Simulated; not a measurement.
# TeMoS monolayer, Janus: modes against uniaxial strain along a, the zigzag direction, with the width clamped

Wanted: the shifts of the zone-centre modes of TeMoS monolayer, Janus with strain.

Calculated with an electronic-structure code; DFT PBEsol, scalar-relativistic, plane waves, PAW; PAW set soft_1.

## (1) The structure

The cell holds 3 atoms: 1 Mo, 1 S and 1 Te. Cell: a = 3.300 Å, b = 3.300 Å, c = 30.400 Å, α = 90.0°, β = 90.0°, γ = 120.0°. Vacuum lies along c. The height across the vacuum is the one that the program set for its solve, not the one typed.

## (2) A rough relaxation first

A rough relaxation comes first, because large forces or stress need no tight tolerances yet. The program lengthens the typed cell of 20.0 Å along the normal to 30.4 Å, as its cut-off of the electrostatics needs, and moves no atom.

input.yaml

```yaml
crystal:
  lattice:
    - [3.3, 0.0, 0.0]
    - [-1.65, 2.85788, 0.0]
    - [0.0, 0.0, 20.0]
  atoms:
    - { symbol: Mo, position: [0.333333, 0.666667, 0.5] }
    - { symbol: S, position: [0.666667, 0.333333, 0.58] }
    - { symbol: Te, position: [0.666667, 0.333333, 0.415] }
  periodic: [true, true, false]
kpoints:
  mp_grid: { grid: [9, 9, 1] }
hamiltonian:
  xc: pbesol
  pseudopotentials: { kind: paw, paw: { folder: soft_1 }, xc_functional: pbe }
scf:
  occupations: { method: gaussian, width: 0.1 }
output:
  forces: true
  stress: true
  eigenvalues: true
relax:
  adjacent_minimum: "off"
  f_tol: 0.05
  max_steps: 80
  cell: { stress_2d_tol: 0.02 }
```

Started as:

```bash
$ dft run input.yaml --threads 4 --pin off --max-ram 16384MiB --backend cpu --events-out ev --progress --plain --runs-dir out
```

Numbers of over 12 decimals in the logs are rounded to 6 here.

The program printed:

```text
[...]
F+E_penalty+E_count = -12685.63360382 eV   max|allowed force component| = 1.986e-2 eV/Å   (the final SCF, on the basis selected at the relaxed cell)
  cell:  # Å, volume = 289.1226 Å³
    - [3.313896, 0, 0]
    - [-1.656948, 2.869919, 0]
    - [0, 0, 30.4]
  atoms:
    - { symbol: Mo, position: [0.333333, 0.666667, 0.332563] }
    - { symbol: S, position: [0.666667, 0.333333, 0.380895] }
    - { symbol: Te, position: [0.666667, 0.333333, 0.270095] }
[key lines of the parts left out:]
SCF converged after 8 iterations
Free energy (F): -12685.633604 eV
Fermi energy:    -4.621688 eV
P = ½ c Tr σ = -0.0161 N/m
```

Elapsed: 9.1 s, on 4 threads of Intel Xeon 6975P-C (Granite Rapids), shared host; peak memory 0.65 GiB.

Relaxation path:

```tsv
step	energy less that of the first step (eV)	largest force component (eV/Å)	volume (Å³)
1	0.0000	4.6964	286.70
2	-0.2189	2.0593	290.14
3	-0.3823	0.6418	290.73
4	-0.3959	0.2347	288.82
5	-0.3979	0.0199	289.12
6*	-0.3980	0.0199	289.12
```

Relaxation steps marked * repeat the geometry before them on a plane-wave basis chosen anew for their cell, so energy and pressure can jump there.

The run keeps the 6 symmetry operations that it works with, so distortions that break them were not tested.

```tsv
cell as run	before	after	change
a (Å)	3.300	3.314	+0.4 %
b (Å)	3.300	3.314	+0.4 %
```

The atoms that moved most (Å, along periodic axes as changes of fractional coordinates times the final cell, across vacuum about the mean position):

```tsv
atom	dx	dy	dz	length
Mo1	0.000	0.000	0.110	0.110
Te3	0.000	0.000	-0.089	0.089
S2	0.000	0.000	-0.021	0.021
```

Final coordinates:

```cif
data_structure
_symmetry_space_group_name_H-M 'P 1'
_symmetry_Int_Tables_number 1
_cell_length_a 3.3139
_cell_length_b 3.3139
_cell_length_c 30.4000
_cell_angle_alpha 90.000
_cell_angle_beta 90.000
_cell_angle_gamma 120.000
_cell_volume 289.12
loop_
_atom_site_label
_atom_site_type_symbol
_atom_site_fract_x
_atom_site_fract_y
_atom_site_fract_z
_atom_site_occupancy
Mo1 Mo 0.33333 0.66667 0.33256 1
S2 S 0.66667 0.33333 0.38089 1
Te3 Te 0.66667 0.33333 0.27009 1
```

This step gave:

- gap on the k-mesh: 1.179 eV
- area per atom: 3.17 Å²

The relaxation ends with a largest force component of 0.020 eV/Å.

## (3) Bringing the structure to rest

The cell and atoms are relaxed, since residual forces and stress would shift the frequencies.

input.yaml, the sections that differ from step 2:

```yaml
crystal:
  lattice:
    - [3.313896498, 0.0, 0.0]
    - [-1.656948249, 2.8699185528, 0.0]
    - [0.0, 0.0, 30.4]
  atoms:
    - { symbol: Mo, position: [0.3333333333, 0.6666666667, 0.3325630767] }
    - { symbol: S, position: [0.6666666667, 0.3333333333, 0.3808948008] }
    - { symbol: Te, position: [0.6666666667, 0.3333333333, 0.2700947541] }
  periodic: [true, true, false]
scf:
  occupations: { method: gaussian, width: 0.02 }
relax:
  adjacent_minimum: "off"
  f_tol: 0.005
  max_steps: 80
  cell: { stress_2d_tol: 0.02 }
# kpoints, hamiltonian, output: as in step 2
```

The program printed:

```text
[...]
Crystal: 3 atoms, lattice volume = 289.123 Å³
Basis set: ecut = 420 eV, 5753 PW (Γ), exchange–correlation on 48×48×432 points (8 copies of the dense FFT grid, shifted against one another)
Bands: 22, of which v1, the nominal top of the filled ones, is band 18 counted from 1 (17 counted from 0)
Symmetry: 6 space group operations
[...]
k-points: 12 of 81 (time reversal used)
[...]
° read free of the cell's end (the report's vacuum.weakly_bound_levels)
--- Relaxed structure (3 steps of the walk, 2 accepted, 1 SCFs on fresh bases) ---
[...]
cell:  # Å, volume = 289.1971 Å³
    - [3.314323, 0.0, 0]
    - [-1.657162, 2.870288, 0]
    - [0, 0, 30.4]
  atoms:
    - { symbol: Mo, position: [0.333333, 0.666667, 0.332551] }
    - { symbol: S, position: [0.666667, 0.333333, 0.380863] }
    - { symbol: Te, position: [0.666667, 0.333333, 0.270138] }
[key lines of the parts left out:]
SCF converged after 8 iterations
Free energy (F): -12685.633624 eV
Fermi energy:    -4.620695 eV
P = ½ c Tr σ = -0.0014 N/m
```

Run time: 6 s. Hardware: 4 threads; peak memory 0.65 GiB; 22 s of CPU time.

Little changed from the start: no atom moved by 0.005 Å and no cell edge by 0.1 %.

This step gave:

```yaml
gap_on_the_k_mesh: 1.174 eV
area_per_atom: 3.171 Å²
```

## (4) Tight relaxation

Phonons need small forces and stress, so the relaxation is finished with tight tolerances on 9×9×1 k points.

input.yaml

```yaml
crystal:
  lattice:
    - [3.3143230745, 0.0, 0.0]
    - [-1.6571615372, 2.8702879788, 0.0]
    - [0.0, 0.0, 30.4]
  atoms:
    - { symbol: Mo, position: [0.3333333333, 0.6666666667, 0.3325514139] }
    - { symbol: S, position: [0.6666666667, 0.3333333333, 0.380863399] }
    - { symbol: Te, position: [0.6666666667, 0.3333333333, 0.2701378187] }
  periodic: [true, true, false]
kpoints:
  mp_grid: { grid: [9, 9, 1] }
hamiltonian:
  xc: pbesol
  pseudopotentials: { kind: paw, paw: { folder: soft_1 }, xc_functional: pbe }
scf:
  occupations: { method: fixed }
output:
  forces: true
  stress: true
  eigenvalues: true
  write_density: true
  write_potential: true
  elf: true
  volumetric_format: npy
relax:
  adjacent_minimum: "off"
  f_tol: 0.001
  max_steps: 60
  cell: { stress_2d_tol: 0.002 }
```

The program printed:

```text
[...]
Crystal: 3 atoms, lattice volume = 289.197 Å³
Basis set: ecut = 420 eV, 5753 PW (Γ), exchange–correlation on 48×48×432 points (8 copies of the dense FFT grid, shifted against one another)
Bands: 22, of which v1, the nominal top of the filled ones, is band 18 counted from 1 (17 counted from 0)
Symmetry: 6 space group operations
[...]
k-points: 12 of 81 (time reversal used)
[...]
--- Relaxed structure (1 steps of the walk, 1 accepted, 1 SCFs on fresh bases) ---
[...]
cell:  # Å, volume = 289.1971 Å³
    - [3.314323, -2.886754408753163e-11, 0.0]
    - [-1.657162, 2.870288, 0.0]
    - [0.0, 0.0, 30.4]
  atoms:
    - { symbol: Mo, position: [0.333333, 0.666667, 0.332551] }
    - { symbol: S, position: [0.666667, 0.333333, 0.380863399] }
    - { symbol: Te, position: [0.666667, 0.333333, 0.270138] }
[key lines of the parts left out:]
SCF converged after 10 iterations
Free energy (F): -12685.633624 eV
Fermi energy:    -5.207448 eV
P = ½ c Tr σ = -0.0014 N/m
```

It took 4.1 s on 4 threads; peak memory 0.64 GiB; 15 s of CPU time.

Little changed from the start: no atom moved by 0.005 Å and no cell edge by 0.1 %.

Valence density in the ac plane at fractional y = 0.333, with atoms of S and Te within 0.2 Å of it. It is the smooth field of the valence electrons, not physical close to the nuclei.

Values in e/Å³, 24 rows by 14 columns, each cell a mean:
```
 0  0  0  0  0  0  0  0  0  0  0  0  0  0
 0  0  0  0  0  0  0  0  0  0  0  0  0  0
 0  0  0  0  0  0  0  0  0  0  0  0  0  0
 0  0  0  0  0  0  0  0  0  0  0  0  0  0
 0  0  0  0  0  0  0  0  0  0  0  0  0  0
 0  0  0  0  0  0  0  0  0  0  0  0  0  0
 0  0  0  0  0  0  0  0  0  0  0  0  0  0
 0  0  0  0  0  0  0  0  0  0  0  0  0  0
 0  0  0  0  0  0  0  0  0  0  0  0  0  0
 0  0  0  0  0  0  0  0  0  0  0  0  0  0
 0  0  0  0  0  0  0  0  0  0  0  0  0  0
 0  0  0  0  0  0  0  0  0  0  0  0  0  0
 0  0  0  0  0  0  0  0  0  0  0  0  0  0
 0  0  0  0  0  0  0  0  0  0  0  0  0  0
 0  0  0  0  0  0  1  1  1  1  1  1  1  1
 0  0  0  0  0  0  1  1  1  1  1  1  1  0
 0  0  0  0  0  0  0  0  1  1  1  1  0  0
 0  0  0  0  0  1  1  3  8 11 10  5  2  1
 0  0  0  0  0  0  0  0  0  0  0  0  0  0
 0  0  0  0  0  0  0  0  0  0  0  0  0  0
 0  0  0  0  0  0  0  0  0  0  0  0  0  0
 0  0  0  0  0  0  0  0  0  0  0  0  0  0
 0  0  0  0  0  0  0  0  0  0  0  0  0  0
 0  0  0  0  0  0  0  0  0  0  0  0  0  0
```
Columns run along a (3.3 Å), rows up along c (30.4 Å). Atoms in or near the plane, at fractional coordinates: S at (0.67, 0.38), Te at (0.67, 0.27).

Electrostatic potential energy in the ac plane at fractional y = 0.333, with atoms of S and Te within 0.2 Å of it. With pseudopotentials it is smooth inside the atoms' cores, unlike the true potential.

Ten even steps from '_' (-33 eV) to '@' (1 eV), each cell a mean:
```
@@@@@@@@@@@@@@@@@@@@@@@@@@@@@@@@@@
@@@@@@@@@@@@@@@@@@@@@@@@@@@@@@@@@@
@@@@@@@@@@@@@@@@@@@@@@@@@@@@@@@@@@
@@@@@@@@@@@@@@@@@@@@@@@@@@@@@@@@@@
@@@@@@@@@@@@@@@@@@@@@@@@@@@@@@@@@@
@@@@@@@@@@@@@@@@@@@@@@@@@@@@@@@@@@
@@@@@@@@@@@@@@@@@@@@@@@@@@@@@@@@@@
@@@@@@@@@@@@@@@@@@@@@@@@@@@@@@@@@@
@@@@@@@@@@@@@@@@@@@@@@@@@@@@@@@@@@
@@@@@@@@@@@@@@@@@@@@@@@@@@@@@@@@@@
@@@@@@@@@@@@@@@@@@@@@@@@@@@@@@@@@@
@@@@@@@@@@@@@@@@@@@@@@@@@@@@@@@@@@
@@@@@@@@@@@@@@@@@@@@@@@@@@@@@@@@@@
@@@@@@@@@@@@@@@@@@@@@@@@@@@@@@@@@@
%%@@@@@@@@%%%%**::..........::--##
##****++****####**++========++**##
##**********##****++++++++++++**##
**##%%%%%%##++..__..**##**++____::
%%@@@@@@@@@@%%%%####********##%%%%
@@@@@@@@@@@@@@@@@@@@@@@@@@@@@@@@@@
@@@@@@@@@@@@@@@@@@@@@@@@@@@@@@@@@@
@@@@@@@@@@@@@@@@@@@@@@@@@@@@@@@@@@
@@@@@@@@@@@@@@@@@@@@@@@@@@@@@@@@@@
@@@@@@@@@@@@@@@@@@@@@@@@@@@@@@@@@@
```
Columns run along a (3.3 Å; values clipped at the 3rd and 97th percentile), rows up along c (30.4 Å). Atoms in or near the plane, at fractional coordinates: S at (0.67, 0.38), Te at (0.67, 0.27).

ELF in the ac plane at fractional y = 0.333, with atoms of S and Te within 0.2 Å of it. It is the smooth field of the valence electrons, not physical close to the nuclei.

Values, 24 rows by 14 columns, each cell a mean:
```
0.00 0.00 0.00 0.00 0.00 0.00 0.00 0.00 0.00 0.00 0.00 0.00 0.00 0.00
0.00 0.00 0.00 0.00 0.00 0.00 0.00 0.00 0.00 0.00 0.00 0.00 0.00 0.00
0.00 0.00 0.00 0.00 0.00 0.00 0.00 0.00 0.00 0.00 0.00 0.00 0.00 0.00
0.00 0.00 0.00 0.00 0.00 0.00 0.00 0.00 0.00 0.00 0.00 0.00 0.00 0.00
0.00 0.00 0.00 0.00 0.00 0.00 0.00 0.00 0.00 0.00 0.00 0.00 0.00 0.00
0.00 0.00 0.00 0.00 0.00 0.00 0.00 0.00 0.00 0.00 0.00 0.00 0.00 0.00
0.00 0.00 0.00 0.00 0.00 0.00 0.00 0.00 0.00 0.00 0.00 0.00 0.00 0.00
0.00 0.00 0.00 0.00 0.00 0.00 0.00 0.00 0.00 0.00 0.00 0.00 0.00 0.00
0.00 0.00 0.00 0.00 0.00 0.00 0.00 0.00 0.00 0.00 0.00 0.00 0.00 0.00
0.00 0.00 0.00 0.00 0.00 0.00 0.00 0.00 0.00 0.00 0.00 0.00 0.00 0.00
0.00 0.00 0.00 0.00 0.00 0.00 0.00 0.00 0.00 0.00 0.00 0.00 0.00 0.00
0.00 0.00 0.00 0.00 0.00 0.00 0.00 0.00 0.00 0.00 0.00 0.00 0.00 0.00
0.00 0.00 0.00 0.00 0.00 0.01 0.02 0.04 0.06 0.07 0.07 0.05 0.03 0.01
0.15 0.04 0.01 0.02 0.09 0.28 0.47 0.61 0.68 0.71 0.70 0.65 0.55 0.38
0.58 0.28 0.12 0.17 0.43 0.73 0.83 0.76 0.56 0.45 0.49 0.66 0.82 0.80
0.31 0.24 0.22 0.23 0.28 0.40 0.51 0.56 0.53 0.47 0.49 0.55 0.55 0.46
0.33 0.25 0.22 0.23 0.30 0.37 0.40 0.38 0.34 0.32 0.33 0.36 0.40 0.40
0.53 0.41 0.28 0.33 0.49 0.52 0.43 0.27 0.14 0.09 0.11 0.20 0.35 0.48
0.40 0.18 0.08 0.11 0.28 0.54 0.69 0.74 0.75 0.74 0.75 0.75 0.72 0.63
0.03 0.01 0.01 0.01 0.02 0.07 0.14 0.23 0.29 0.32 0.31 0.26 0.19 0.10
0.00 0.00 0.00 0.00 0.00 0.00 0.00 0.00 0.01 0.01 0.01 0.00 0.00 0.00
0.00 0.00 0.00 0.00 0.00 0.00 0.00 0.00 0.00 0.00 0.00 0.00 0.00 0.00
0.00 0.00 0.00 0.00 0.00 0.00 0.00 0.00 0.00 0.00 0.00 0.00 0.00 0.00
0.00 0.00 0.00 0.00 0.00 0.00 0.00 0.00 0.00 0.00 0.00 0.00 0.00 0.00
```
Columns run along a (3.3 Å), rows up along c (30.4 Å). Atoms in or near the plane, at fractional coordinates: S at (0.67, 0.38), Te at (0.67, 0.27).

The largest force component left is 0.32 meV/Å, within the tolerances set.

## (5) Zone-centre response at rest

The force constants come from the linear response of the density to a displacement.

The modes at rest are the reference of the series.

Edit input.yaml of step 4 so:

```diff
@@ -18,13 +18,4 @@
 output:
-  forces: true
-  stress: true
   eigenvalues: true
-  write_density: true
-  write_potential: true
-  elf: true
-  volumetric_format: npy
-relax:
-  adjacent_minimum: "off"
-  f_tol: 0.001
-  max_steps: 60
-  cell: { stress_2d_tol: 0.002 }
+phonons:
+  method: dfpt
```

The program printed:

```text
[...]
Crystal: 3 atoms, lattice volume = 289.197 Å³
Basis set: ecut = 420 eV, 5753 PW (Γ), exchange–correlation on 48×48×432 points (8 copies of the dense FFT grid, shifted against one another)
Bands: 22, of which v1, the nominal top of the filled ones, is band 18 counted from 1 (17 counted from 0)
Symmetry: 6 space group operations
k-points: 25 of 81 (irreducible under 2 space group operations, time reversal used)
[...]
SCF iter   1: F=—  HF=-12686.804622 eV  |F-HF|=—  |Δ(HF+E_count)|=         —  Δρ=3.14e-2  dr2=5.11e0  ethr=3.10e-3  ⟨swp⟩=7.6  Hψ=3346  notcnv=0  defer=45
[...]
SCF iter  15: F=-12685.633624 eV  HF=-12685.633624 eV  |F-HF|=3.82e-11  |Δ(HF+E_count)|=  3.09e-11  Δρ=2.23e-8  dr2=9.84e-12  ethr=1.00e-12  ⟨swp⟩=8.9  Hψ=3337  notcnv=0
SCF 1 converged in 15 iterations: F = -12685.633624 eV  dr2 = 9.84e-12
[...]
DFPT response loops at Γ: preconditioner auto → none (the input reference at scf.mixing.eps_inf says where Resta's filter doesn't serve); β = 0.50; Broyden in place of MSR1
SCF converged after 15 iterations
Free energy (F): -12685.633624 eV
[...]
Internal energy: -12685.633624 eV  (E = F + TS)
E sigma→0 (E₀):  -12685.633624 eV
Fermi energy:    -5.207451 eV
[...]
--- Band table (eV; the first three rows and the last of 25) ---
  k-point 0: bands = [... 14 lower, -7.8321, -6.1786, -6.1786, -5.2075, -2.5563, -2.5563, -1.4066, -1.4066]
  k-point 1: bands = [... 14 lower, -7.6703, -6.4364, -6.3195, -5.2653, -2.7886, -2.4849 (-2.4849°), -2.4340, -1.6290]
  k-point 2: bands = [... 14 lower, -7.8595, -6.9623, -6.3857, -5.7132, -3.6842, -2.8241, -2.6025, -1.5908]
  k-point 24: bands = [... 14 lower, -8.5015, -7.8355, -6.8510, -5.8195, -3.9555, -3.2308, -2.5615, -1.4525]
  ° read free of the cell's end (the report's vacuum.weakly_bound_levels)
--- Phonons (Γ-DFPT): 6 representative perturbations + reference, on 25 of 81 k-points (Σ response iterations 26) ---
  k mesh reduced under 2 symmetry operations, with k and −k counted as one. Each operation leaves every solved perturbation unchanged. A smaller set is not used because it would not reduce the number of displacements times k-points to solve
  ASR residual: 3.797e-5 → 0.000e0 eV/Å²; symmetrization residual: 3.513e-5 eV/Å²
  ASR residual per site (eV/Å²): 2.42e-5 2.73e-5 3.80e-5
  Γ frequencies (cm⁻¹): 0.00 0.00 0.00 162.15 162.15 231.85 336.82 336.82 416.91
  non-analytic LO–TO correction: not included (Born effective charges unavailable; polar crystals: no LO–TO splitting at Γ)
```

The job ended after 19 s (4 threads; peak memory 1.1 GiB; 69 s of CPU time).

The column dr2 measures how far the density is from self-consistency, as an energy; F and HF (Harris–Foulkes) agree once it is small.

This step gave:

* sum-rule residual before enforcement: 3.80e-5 eV/Å²
* point group: 3m
* highest optical mode at the zone centre (no LO-TO term): 416.9 cm⁻¹
* lowest optical zone-centre mode: 162.2 cm⁻¹

Without the LO-TO term. Patterns of degenerate modes are one choice out of their space. Modes at Γ, with each element's share of the kinetic energy:

```tsv
mode	frequency (cm⁻¹)	symmetry	Mo %	S %	Te %
1	0.0	acoustic	38	13	50
2	0.0	acoustic	38	13	50
3	0.0	acoustic	38	13	50
4	162.2	E	27	24	49
5	162.2	E	27	24	49
6	231.8	A1	32	18	50
7	336.8	E	35	63	1
8	336.8	E	35	63	1
9	416.9	A1	30	69	0
```

Displacements in mode 5 (162.2 cm⁻¹), the largest set to 1:
```
Mo1 -0.61 -0.06  0.00
S2  -1.00 -0.09  0.00
Te3  0.71  0.06  0.00
```

Displacements in mode 9 (416.9 cm⁻¹), the largest set to 1:
```
Mo1  0.00  0.00 -0.38
S2   0.00  0.00  1.00
Te3  0.00  0.00  0.04
```

Before it was imposed, the acoustic sum rule was missed by 3.8e-5 eV/Å². Small misses are needed for a sound result but don't prove that mesh and cutoff are converged. The lowest optical mode is real, 162 cm⁻¹.

## (6) Relaxation of a member: uniaxial strain of +5 % along a, the zigzag direction, with the width clamped

The cell takes a uniaxial strain of +5 % along a, the zigzag direction, with the width clamped. The cell is held, and the atoms relax in it.

input.yaml, the sections that differ from step 5:

```yaml
crystal:
  lattice:
    - [3.480039228, 0.0, 0.0]
    - [-1.740019614, 2.8702879788, 0.0]
    - [0.0, 0.0, 30.4]
  atoms:
    - { symbol: Mo, position: [0.3313838668, 0.6627677336, 0.3325044318] }
    - { symbol: S, position: [0.6677174217, 0.3354348435, 0.3800512917] }
    - { symbol: Te, position: [0.6675653781, 0.3351307562, 0.2709969081] }
  periodic: [true, true, false]
scf:
  occupations: { method: gaussian, width: 0.02 }
output:
  forces: true
  stress: true
  eigenvalues: true
relax:
  adjacent_minimum: "off"
  f_tol: 0.001
  max_steps: 60
# kpoints, hamiltonian: as in step 5
# phonons: removed
```

The program printed:

```text
[...]
--- Relaxed structure (5 steps of the walk, 4 accepted, 0 SCFs on fresh bases) ---
  F+E_penalty+E_count = -12685.55966232 eV   max|allowed force component| = 4.968e-5 eV/Å
  cell:  # Å, volume = 303.6569 Å³
    - [3.480039228, 0.0, 0.0]
    - [-1.740019614, 2.8702879788, 0.0]
    - [0.0, 0.0, 30.4]
  atoms:
    - { symbol: Mo, position: [0.330887, 0.661774, 0.332496] }
    - { symbol: S, position: [0.667965, 0.335929, 0.379848] }
    - { symbol: Te, position: [0.667815, 0.335630, 0.271208] }
[key lines of the parts left out:]
SCF converged after 5 iterations
Free energy (F): -12685.559662 eV
Fermi energy:    -4.717177 eV
P = ½ c Tr σ = -2.9564 N/m
```

Run time: 14 s. Hardware: 4 threads; peak memory 0.72 GiB.

Step by step:

```tsv
step	energy less that of the first step (eV)	largest force component (eV/Å)
1	0.0000	0.0948
2	0.0019	0.2442
3	-0.0007	0.0113
4	-0.0007	0.0042
5	-0.0007	0.0001
```

Relaxation step 2 was tried and not accepted.

The run keeps the 2 symmetry operations that it works with, so distortions that break them were not tested.

The relaxed structure:

```cif
data_structure
_symmetry_space_group_name_H-M 'P 1'
_symmetry_Int_Tables_number 1
_cell_length_a 3.4800
_cell_length_b 3.3565
_cell_length_c 30.4000
_cell_angle_alpha 90.000
_cell_angle_beta 90.000
_cell_angle_gamma 121.225
_cell_volume 303.66
loop_
_atom_site_label
_atom_site_type_symbol
_atom_site_fract_x
_atom_site_fract_y
_atom_site_fract_z
_atom_site_occupancy
Mo1 Mo 0.33089 0.66177 0.33250 1
S2 S 0.66796 0.33593 0.37985 1
Te3 Te 0.66782 0.33563 0.27121 1
```

This step gave:

```yaml
gap_on_the_k_mesh: 0.7139 eV
area_per_atom: 3.33 Å²
```

The largest force component left is 0.052 meV/Å.

(Part 1 of 2 ends here.)

[Logs are printed without paths, hosts, clocks, repeated set-up lines and the standing remarks that a program may print on its own settings, such as how far it seeks lower states.]

[Hosts, paths, dates, database ids (printed as entryN), source tags and the programs' standing remarks are cut or masked in the printed files.]
